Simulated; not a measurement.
# Scatterers in a linear Os chain

Which defect blocks the current most, and in which spin?

Main program and level: unnamed code; DFT PBE, plane waves, PAW; relaxation of a chain's period, in the first sound run; inputs show where later runs differ.

## Step 1: The starting structure

The cell holds 1 atom: 1 Os. Cell: a = 7.500 Å, b = 7.500 Å, c = 2.678 Å, α = 90.0°, β = 90.0°, γ = 90.0°. Vacuum lies along a and b. The structure's axis is c.

As a file:

```cif
data_structure
_symmetry_space_group_name_H-M 'P 1'
_symmetry_Int_Tables_number 1
_cell_length_a 7.5000
_cell_length_b 7.5000
_cell_length_c 2.6784
_cell_angle_alpha 90.000
_cell_angle_beta 90.000
_cell_angle_gamma 90.000
_cell_volume 150.66
loop_
_atom_site_label
_atom_site_type_symbol
_atom_site_fract_x
_atom_site_fract_y
_atom_site_fract_z
_atom_site_occupancy
Os1 Os 0.50000 0.50000 0.00000 1
```

## Step 2: Relaxing the period

Band widths follow the bond lengths, so the chain is relaxed first. The atoms and the third cell vector are free; the box across stays fixed as vacuum. Moments are seeded so that a magnetic state can form if it lies lower. A Fermi-Dirac smearing is set since the result may be a metal. The pressure printed is a third of the stress's trace over the whole box, vacuum included; only the stress along the axis is relaxed.

input.yaml reads:

```yaml
crystal:
  lattice:
    - [7.5, 0.0, 0.0]
    - [0.0, 7.5, 0.0]
    - [0.0, 0.0, 2.6784]
  atoms:
    - { symbol: Os, position: [0.5, 0.5, 0.0], spin: 1.5 }
magnetization:
  spin_polarized: true
kpoints:
  mp_grid: { grid: [1, 1, 30] }
scf:
  occupations: { method: fermi_dirac, width: 0.05 }
hamiltonian:
  xc: pbe
relax:
  cell: { fix: [a, b, alpha, beta, gamma] }
  max_steps: 60
```

Launch:

```sh
$ dft run input.yaml --threads 4 --pin off --max-ram 8192MiB --backend cpu --events-out ev --progress --plain --runs-dir out
```

Numbers of over 12 decimals in the logs are rounded to 6 here.

The log of the run:

```text
Engine: dft, x86_64-unknown-linux-gnu
Pseudopotentials: kind: paw
Pseudopotential: Os, paw, valence charge 16, recommended cutoff 420 eV (normal), Os.paw
Functional definition: PBE
  parameter kappa = 0.804
  parameter beta = 0.066725
  exchange = pbe_x(kappa = kappa, mu = beta*pi^2/3)
  correlation = pbe_c(beta = beta)
Crystal: 1 atoms, lattice volume = 150.660 Å³
Basis set: ecut = 420 eV, 3009 PW (Γ), exchange–correlation on 108×108×36 points (8 copies of the dense FFT grid, shifted against one another)
Bands: 13, of which v1, the nominal top of the filled ones, is band 8 counted from 1 (7 counted from 0)
Symmetry: 16 space group operations
Space group: P4/mmm (ITA 123), of the structure as read, at distance tolerance 5.3e-5 Å
Magnetic group: BNS 123.339 (UNI 999), of the structure as read, at distance tolerance 5.3e-5 Å
k-points: 16 of 30
Non-local potential: Os, projectors of the file, l = 0: 3, l = 1: 2, l = 2: 2, l = 3: 1
PAW form: soft (Blöchl's): semilocal exchange-correlation on the pseudo side does not see the compensation charge
PAW one-centre angular grid: Os, 590 points (default); XC on 64 Gauss nodes
Initial density: superposition of atomic densities (neutral atoms: chi_scale 0, normalization atom)
Starting moments: Σ|m| = 1.5 μB on 1 of 1 site
Initial wavefunctions: pseudopotential atomic-orbital guess
Functional: x = pbe(κ = 0.804, μ = 0.219515), c = pbe(β = 0.066725)
iter 1 solved again at ethr=9.52e-4 eV; its pass at ethr=3.10e-3 eV (dr2=1.52e-1 eV) is discarded
SCF iter   1: F=—  HF=-11378.372534 eV  |F-HF|=—  |Δ(HF+E_count)|=         —  Δρ=1.26e-2 (↑1.26e-2 ↓1.26e-2)  dr2=1.55e-1  dr2_m=1.95e-1  M=1.804 μB ∫|m|=1.805 μB  β_m=0.30  ethr=9.52e-4  ⟨swp⟩=1.0  Hψ=2948  notcnv=0
Mixer restart at iter 1: flushing history
preconditioner: auto → LDOS  [metal: Δε(μ)=0.020 eV  Ē_g=5.087 eV  σ=0.050 eV  W_gap=0.10  n_scr=20 (ndim 8)  ℏωp=8.6 eV  f_vac=0.656  D(μ)=3.67/eV (n_scr^D=20)]
spin=Collinear: LDOS preconditioning applied to the charge; magnetization (m = ρ↑ − ρ↓) channel mixes plain (no charge-response kernel on spin).
SCF iter   2: F=—  HF=-11378.656697 eV  |F-HF|=—  |Δ(HF+E_count)|=         —  Δρ=1.73e-2 (↑1.28e-2 ↓1.73e-2)  dr2=9.83e-2  dr2_m=2.98e-1  M=2.476 μB ∫|m|=2.478 μB  β_m=1.00  ethr=9.52e-4  ⟨swp⟩=2.1  Hψ=532  notcnv=0
Mixer restart at iter 2: flushing history
SCF iter   3: F=—  HF=-11378.719938 eV  |F-HF|=—  |Δ(HF+E_count)|=   6.32e-2  Δρ=2.18e-3 (↑2.05e-3 ↓2.18e-3)  dr2=1.80e-2  dr2_m=2.17e-3  M=2.495 μB ∫|m|=2.499 μB  β_m=0.30  ethr=3.13e-4  ⟨swp⟩=3.1  Hψ=1038  notcnv=0
SCF iter   4: F=—  HF=-11378.724158 eV  |F-HF|=—  |Δ(HF+E_count)|=   4.22e-3  Δρ=1.74e-3 (↑1.31e-3 ↓1.74e-3)  dr2=8.83e-3  dr2_m=1.32e-3  M=2.525 μB ∫|m|=2.529 μB  β_m=0.55  ethr=1.13e-4  ⟨swp⟩=2.0  Hψ=593  notcnv=0
SCF iter   5: F=—  HF=-11378.732137 eV  |F-HF|=—  |Δ(HF+E_count)|=   7.98e-3  Δρ=1.40e-3 (↑7.99e-4 ↓1.40e-3)  dr2=1.94e-3  dr2_m=1.08e-3  M=2.591 μB ∫|m|=2.594 μB  β_m=0.74  ethr=5.52e-5  ⟨swp⟩=2.2  Hψ=697  notcnv=0  defer=2
SCF iter   6: F=—  HF=-11378.735812 eV  |F-HF|=—  |Δ(HF+E_count)|=   3.67e-3  Δρ=8.50e-4 (↑2.37e-4 ↓8.50e-4)  dr2=2.96e-4  dr2_m=3.33e-4  M=2.639 μB ∫|m|=2.643 μB  β_m=0.89  ethr=1.21e-5  ⟨swp⟩=2.0  Hψ=800  notcnv=0  defer=3
SCF iter   7: F=—  HF=-11378.736778 eV  |F-HF|=—  |Δ(HF+E_count)|=   9.66e-4  Δρ=4.87e-4 (↑8.41e-5 ↓4.87e-4)  dr2=1.20e-4  dr2_m=9.66e-5  M=2.644 μB ∫|m|=2.648 μB  β_m=0.94  ethr=1.85e-6  ⟨swp⟩=2.0  Hψ=813  notcnv=0  defer=3
SCF iter   8: F=—  HF=-11378.737088 eV  |F-HF|=—  |Δ(HF+E_count)|=   3.10e-4  Δρ=1.22e-4 (↑1.22e-4 ↓1.21e-4)  dr2=3.58e-5  dr2_m=1.07e-5  M=2.641 μB ∫|m|=2.645 μB  β_m=0.95  ethr=7.51e-7  ⟨swp⟩=2.0  Hψ=752  notcnv=0  defer=3
SCF iter   9: F=—  HF=-11378.737081 eV  |F-HF|=—  |Δ(HF+E_count)|=   6.82e-6  Δρ=5.22e-5 (↑3.02e-5 ↓5.22e-5)  dr2=3.26e-6  dr2_m=1.49e-6  M=2.640 μB ∫|m|=2.644 μB  β_m=0.97  ethr=2.24e-7  ⟨swp⟩=2.0  Hψ=695  notcnv=0  defer=3
SCF iter  10: F=—  HF=-11378.737080 eV  |F-HF|=—  |Δ(HF+E_count)|=   4.04e-7  Δρ=4.33e-5 (↑1.20e-5 ↓4.33e-5)  dr2=8.16e-7  dr2_m=7.61e-7  M=2.640 μB ∫|m|=2.644 μB  β_m=0.99  ethr=2.04e-8  ⟨swp⟩=2.1  Hψ=682  notcnv=0  defer=3
SCF iter  11: F=—  HF=-11378.737082 eV  |F-HF|=—  |Δ(HF+E_count)|=   1.38e-6  Δρ=1.13e-5 (↑2.28e-6 ↓1.13e-5)  dr2=5.40e-8  dr2_m=4.32e-8  M=2.640 μB ∫|m|=2.644 μB  β_m=0.87  ethr=5.10e-9  ⟨swp⟩=2.0  Hψ=700  notcnv=0  defer=3
SCF iter  12: F=—  HF=-11378.737082 eV  |F-HF|=—  |Δ(HF+E_count)|=   1.53e-8  Δρ=7.26e-6 (↑8.15e-7 ↓7.26e-6)  dr2=2.12e-8  dr2_m=1.83e-8  M=2.640 μB ∫|m|=2.644 μB  β_m=0.93  ethr=3.38e-10  ⟨swp⟩=2.0  Hψ=1358  notcnv=0
SCF iter  13: F=-11378.737082 eV  HF=-11378.737082 eV  |F-HF|=8.75e-10  |Δ(HF+E_count)|=   5.60e-8  Δρ=1.37e-6 (↑7.71e-8 ↓1.37e-6)  dr2=7.76e-10  dr2_m=6.31e-10  M=2.640 μB ∫|m|=2.644 μB  ethr=1.33e-10  ⟨swp⟩=3.7  Hψ=1089  notcnv=0
SCF 1 converged in 13 iterations: F = -11378.737082 eV  dr2 = 7.76e-10
  greatest PAW one-centre occupation: 1.000 electrons in one spin orbital (limit 2), on the Os atom at site 0 (counted from 0), in its partial waves of l = 0
relax step   1: F+E_penalty+E_count = -11378.73708192 eV  Δ(F+E_penalty+E_count) = +0.000e0 eV  max|allowed force component| = 0.000e0 eV/Å  Δτ_max = 0.0000 Å  P = -2.752 GPa  Ω = 150.660 Å³  fix = [a, b, alpha, beta, gamma]  reactions: a -0.156, b -0.156 GPa  (13 SCF iters, dr2 threshold 1.00e-7 eV, accepted)
Crystal: 1 atoms, lattice volume = 143.315 Å³
Basis set: ecut = 420 eV, 2817 PW (Γ), exchange–correlation on 108×108×36 points (8 copies of the dense FFT grid, shifted against one another)
Initial density: handed on by an earlier stage of this run
Starting moments: Σ|m| = 1.5 μB on 1 of 1 site; this step starts from the density that it was given
Initial wavefunctions: those handed on with the density
iter 1 solved again at ethr=3.37e-5 eV; its pass at ethr=3.10e-3 eV (dr2=5.39e-3 eV) is discarded
SCF iter   1: F=—  HF=-11379.103122 eV  |F-HF|=—  |Δ(HF+E_count)|=         —  Δρ=4.92e-3 (↑4.92e-3 ↓3.79e-3)  dr2=5.44e-3  dr2_m=2.20e-2  M=2.328 μB ∫|m|=2.332 μB  β_m=0.30  ethr=3.37e-5  ⟨swp⟩=1.2  Hψ=3027  notcnv=0
preconditioner: auto → LDOS  [metal: Δε(μ)=0.011 eV  Ē_g=5.666 eV  σ=0.050 eV  W_gap=0.05  n_scr=20 (ndim 8)  ℏωp=8.8 eV  f_vac=0.670  D(μ)=2.27/eV (n_scr^D=12)]
spin=Collinear: LDOS preconditioning applied to the charge; magnetization (m = ρ↑ − ρ↓) channel mixes plain (no charge-response kernel on spin).
[...]
relax step   4: F+E_penalty+E_count = -11379.57638001 eV  Δ(F+E_penalty+E_count) = -1.764e-1 eV  max|allowed force component| = 0.000e0 eV/Å  Δτ_max = 0.0000 Å  P = -0.511 GPa  Ω = 128.626 Å³  energy of the carried Pulay correction = +7.494e-4 eV  fix = [a, b, alpha, beta, gamma]  reactions: a -0.150, b -0.150 GPa  (9 SCF iters, dr2 threshold 1.00e-7 eV, accepted)
[...]
relax step   5: F+E_penalty+E_count = -11379.59964556 eV  Δ(F+E_penalty+E_count) = -2.327e-2 eV  max|allowed force component| = 0.000e0 eV/Å  Δτ_max = 0.0000 Å  P = -0.353 GPa  Ω = 126.726 Å³  energy of the carried Pulay correction = +8.208e-4 eV  fix = [a, b, alpha, beta, gamma]  reactions: a -0.145, b -0.145 GPa  (16 SCF iters, dr2 threshold 1.00e-7 eV, accepted)
[...]
relax step   6: F+E_penalty+E_count = -11379.56734248 eV  Δ(F+E_penalty+E_count) = +3.230e-2 eV  max|allowed force component| = 0.000e0 eV/Å  Δτ_max = 0.0000 Å  P = +1.334 GPa  Ω = 123.556 Å³  energy of the carried Pulay correction = +9.425e-4 eV  fix = [a, b, alpha, beta, gamma]  (9 SCF iters, dr2 threshold 1.00e-7 eV, rejected (line search))
[...]
relax step   7: F+E_penalty+E_count = -11379.60096735 eV  Δ(F+E_penalty+E_count) = -1.322e-3 eV  max|allowed force component| = 0.000e0 eV/Å  Δτ_max = 0.0000 Å  P = -0.127 GPa  Ω = 126.244 Å³  energy of the carried Pulay correction = +8.391e-4 eV  fix = [a, b, alpha, beta, gamma]  reactions: a -0.145, b -0.145 GPa  (12 SCF iters, accepted)
[...]
relax step   8: F+E_penalty+E_count = -11379.60098779 eV  Δ(F+E_penalty+E_count) = -2.044e-5 eV  max|allowed force component| = 0.000e0 eV/Å  Δτ_max = 0.0000 Å  P = -0.096 GPa  Ω = 126.179 Å³  energy of the carried Pulay correction = +8.415e-4 eV  fix = [a, b, alpha, beta, gamma]  reactions: a -0.145, b -0.145 GPa  (7 SCF iters, dr2 threshold 2.08e-8 eV, accepted)
Basis set: ecut = 420 eV, 2463 PW (Γ), exchange–correlation on 108×108×30 points (8 copies of the dense FFT grid, shifted against one another)
Initial wavefunctions: pseudopotential atomic-orbital guess (no wavefunctions were taken with the density)
iter 1 solved again at ethr=8.25e-8 eV; its pass at ethr=3.10e-3 eV (dr2=1.32e-5 eV) is discarded
SCF iter   1: F=—  HF=-11379.599815 eV  |F-HF|=—  |Δ(HF+E_count)|=         —  Δρ=9.45e-5 (↑9.45e-5 ↓9.45e-5)  dr2=7.45e-6  dr2_m=1.13e-12  M=0.000 μB ∫|m|=0.000 μB  β_m=0.65  ethr=8.25e-8  ⟨swp⟩=3.8  Hψ=3688  notcnv=0
preconditioner: auto → Resta (q_TF=auto, 1.934 Å⁻¹)  ε∞=2.9  [insulator: Δε(μ)=0.148 eV  Ē_g=6.764 eV  σ=0.050 eV  W_gap=0.63  n_scr=20 (ndim 8)  ℏωp=9.3 eV  f_vac=0.674  D(μ)=2.40/eV (n_scr^D=12)  ε∞_Penn≈2.9  vacuum switching on, ρ_ref=3.3e-3 e/Å³]
spin=Collinear: Resta preconditioning applied to the charge; magnetization (m = ρ↑ − ρ↓) channel mixes plain (no charge-response kernel on spin).
SCF iter   2: F=—  HF=-11379.599820 eV  |F-HF|=—  |Δ(HF+E_count)|=   5.15e-6  Δρ=3.44e-5 (↑3.44e-5 ↓3.43e-5)  dr2=1.04e-6  dr2_m=2.01e-12  M=0.000 μB ∫|m|=0.000 μB  β_m=0.54  ethr=4.66e-8  ⟨swp⟩=2.7  Hψ=682  notcnv=0
SCF iter   3: F=—  HF=-11379.599822 eV  |F-HF|=—  |Δ(HF+E_count)|=   1.92e-6  Δρ=1.60e-5 (↑1.60e-5 ↓1.60e-5)  dr2=2.43e-7  dr2_m=1.79e-12  M=0.000 μB ∫|m|=0.000 μB  β_m=0.77  ethr=6.52e-9  ⟨swp⟩=2.3  Hψ=524  notcnv=0
SCF iter   4: F=—  HF=-11379.599823 eV  |F-HF|=—  |Δ(HF+E_count)|=   1.06e-6  Δρ=1.80e-6 (↑1.80e-6 ↓1.76e-6)  dr2=2.49e-8  dr2_m=5.79e-13  M=0.000 μB ∫|m|=0.000 μB  β_m=0.89  ethr=1.52e-9  ⟨swp⟩=2.0  Hψ=546  notcnv=0
SCF iter   5: F=—  HF=-11379.599823 eV  |F-HF|=—  |Δ(HF+E_count)|=   7.09e-8  Δρ=1.94e-7 (↑1.94e-7 ↓1.93e-7)  dr2=1.91e-10  dr2_m=1.63e-13  M=0.000 μB ∫|m|=0.000 μB  β_m=0.94  ethr=1.56e-10  ⟨swp⟩=2.9  Hψ=707  notcnv=0
SCF iter   6: F=—  HF=-11379.599823 eV  |F-HF|=—  |Δ(HF+E_count)|=   9.48e-9  Δρ=9.38e-8 (↑7.92e-8 ↓9.38e-8)  dr2=4.04e-11  dr2_m=1.15e-13  M=0.000 μB ∫|m|=0.000 μB  β_m=0.97  ethr=1.20e-12  ⟨swp⟩=2.1  Hψ=544  notcnv=0
SCF iter   7: F=—  HF=-11379.599823 eV  |F-HF|=—  |Δ(HF+E_count)|=  1.35e-10  Δρ=1.47e-8 (↑8.16e-9 ↓1.47e-8)  dr2=6.11e-13  dr2_m=4.06e-14  M=0.000 μB ∫|m|=0.000 μB  β_m=0.99  ethr=1.00e-12  ⟨swp⟩=2.3  Hψ=531  notcnv=0
SCF iter   8: F=-11379.599823 eV  HF=-11379.599823 eV  |F-HF|=7.28e-12  |Δ(HF+E_count)|=  3.64e-12  Δρ=3.21e-9 (↑3.21e-9 ↓1.47e-9)  dr2=8.92e-15  dr2_m=3.59e-15  M=0.000 μB ∫|m|=0.000 μB  ethr=1.00e-12  ⟨swp⟩=3.7  Hψ=1410  notcnv=0
the starting moments were not kept: the SCF closed with an absolute magnetisation of 5.0e-7 μB, where they sum to 1.5 μB in size (1 site). That is at most 0.1 of that sum. Measured as dr2_m measures the in/out step, that magnetisation stands 8.0e-14 eV from none, at or under the dr2_threshold of 1.0e-11 eV: it is no larger than a step whose dr2_m would equal this threshold.
SCF 9 converged in 8 iterations: F = -11379.599823 eV  dr2 = 8.92e-15
relax step   9: F+E_penalty+E_count = -11379.59982341 eV  Δ(F+E_penalty+E_count) = +1.164e-3 eV  max|allowed force component| = 0.000e0 eV/Å  Δτ_max = 0.0000 Å  P = -0.096 GPa  Ω = 126.179 Å³  fix = [a, b, alpha, beta, gamma]  reactions: a -0.144, b -0.144 GPa  stress off target by 1.25e-3 GPa on what of the cell is left free  SCF on the basis re-selected at this cell (its energy is not comparable with the rows above)  (8 SCF iters)
basis re-selected at this cell: Δ(F+E_penalty+E_count) = +1.164e-3 eV, ΔP = -0.001 GPa vs the last step (what re-selecting the basis moved, of the pressure what is left beyond the Pulay correction that the steps carried, after the strain that the cell walked since its last selection, with what the two solves' SCF thresholds leave and, on support functions, any second-order correction that the steps lacked; it is no measure of the basis error at this ecutwfc). The dense FFT grid was sized anew with the basis: this SCF ran on 54×54×15 points, the steps before it on 54×54×18, so part of this shift can come from that change (see relax.cell in the input reference). [rest of the remark cut]
SCF converged after 8 iterations
Magnetization: 0.0000 μB (8.0000 up, 8.0000 down)
Absolute magnetization: 0.0000 μB (∫|ρ↑−ρ↓|, with the PAW one-centre terms)
Spin contamination: 0.0000 ħ² per cell (⟨S²⟩ above its minimum at these occupations)
Per-site moments (μB) at R_I (Å): [(3.2139708096667355e-7, 0.925311)]
Free energy (F): -11379.599823 eV
Harris-Foulkes:  -11379.599823 eV  (|F-HF|=7.28e-12)
Internal energy: -11379.579400 eV  (E = F + TS)
E sigma→0 (E₀):  -11379.589612 eV
Entropy (-TS):   -0.020424 eV (-20.424 meV/atom)
Fermi energy:    -1.917093 eV
--- Per-component energies (eV) ---
  E_band       = -489.645845
  E_kinetic    = 561.054697
  E_local      = -4048.185796  (includes V_loc(G=0)·N_el)
  E_nonlocal   = 0.079251
  E_hartree    = 1742.766518
  E_xc         = -262.296664
  E_vxc        = -277.835237  (∫ρ·V_xc dr)
  E_paw        = -9012.357903  (= ΣΔE_a)
  E_vpaw       = -210.291730  (= ΣTr[D̂ρ^β])
  E_aug_tail   = -0.000070  (compensation charges beyond the density's cutoff)
  E_ewald      = -360.639432
  E_smearing   = -0.020424  (= −TS)
  E_closure    = 0.000000  (closes the sum)
  Σ components = -11379.599823   (vs F -11379.599823, Δ=0.00e0)
--- Forces (eV/Å), atoms counted from 1 ---
  atom   1  Os    -0.00000000    -0.00000000    -0.00000000
  max |Σ_I F_I| component: 7.57e-29 eV/Å
--- Stress (GPa, compression-positive) ---
       -0.143900       0.000000       0.000000
        0.000000      -0.143900       0.000000
        0.000000      -0.000000      -0.001249
  P = ⅓ Tr σ = -0.0963 GPa (-0.963 kbar)
--- Relaxed structure (8 steps of the walk, 7 accepted, 1 SCFs on fresh bases) ---
  F+E_penalty+E_count = -11379.59982341 eV   max|allowed force component| = 0.000e0 eV/Å   (the final SCF, on the basis selected at the relaxed cell)
  cell:  # Å, volume = 126.1787 Å³
    - [7.5, 0.0, 0.0]
    - [0.0, 7.5, 0.0]
    - [0.0, 0.0, 2.243177]
  atoms:
    - { symbol: Os, position: [0.5, 0.5, 0.0] }
```

It took 8.1 s on 4 threads of Intel Xeon Platinum 8488C (Sapphire Rapids), shared host; peak memory 0.46 GiB.

Relaxation path:

```csv
step,energy less that of the first step (eV),largest force component (eV/Å),pressure (GPa),volume (Å³)
1,0.0000,0.0000,-2.75,150.66
2,-0.3618,0.0000,-2.48,143.32
3,-0.6629,0.0000,-2.10,135.97
4,-0.8393,0.0000,-0.51,128.63
5,-0.8626,0.0000,-0.35,126.73
6,-0.8303,0.0000,1.33,123.56
7,-0.8639,0.0000,-0.13,126.24
8,-0.8639,0.0000,-0.10,126.18
9*,-0.8627,0.0000,-0.10,126.18
```

Relaxation steps marked * repeat the geometry before them on a plane-wave basis chosen anew for their cell, so energy and pressure can jump there. Relaxation step 6 was tried and not accepted.

```csv
cell as run,before,after,change
c (Å),2.678,2.243,-16.2 %
```

Final coordinates:

```
Os
1.0
     7.50000    0.00000    0.00000
     0.00000    7.50000    0.00000
     0.00000    0.00000    2.24318
Os
1
Direct
  0.50000 0.50000 0.00000
```

Numbers from this step:

```
energy at zero smearing    : -11379.5896 eV
cell length along the wire : 2.243 Å
```

The cell's length comes to 2.243 Å with no moment. That is -16 % against the start, more than a small adjustment.

The cell shrank by 16.2 % in its periodic edges.

[end of part 1 of 4]

[Logs are printed without paths, hosts, clocks, repeated set-up lines and the standing remarks that a program may print on its own settings, such as how far it seeks lower states.]

[Hosts, paths, dates, database ids (printed as entryN), source tags and the programs' standing remarks are cut or masked in the printed files.]
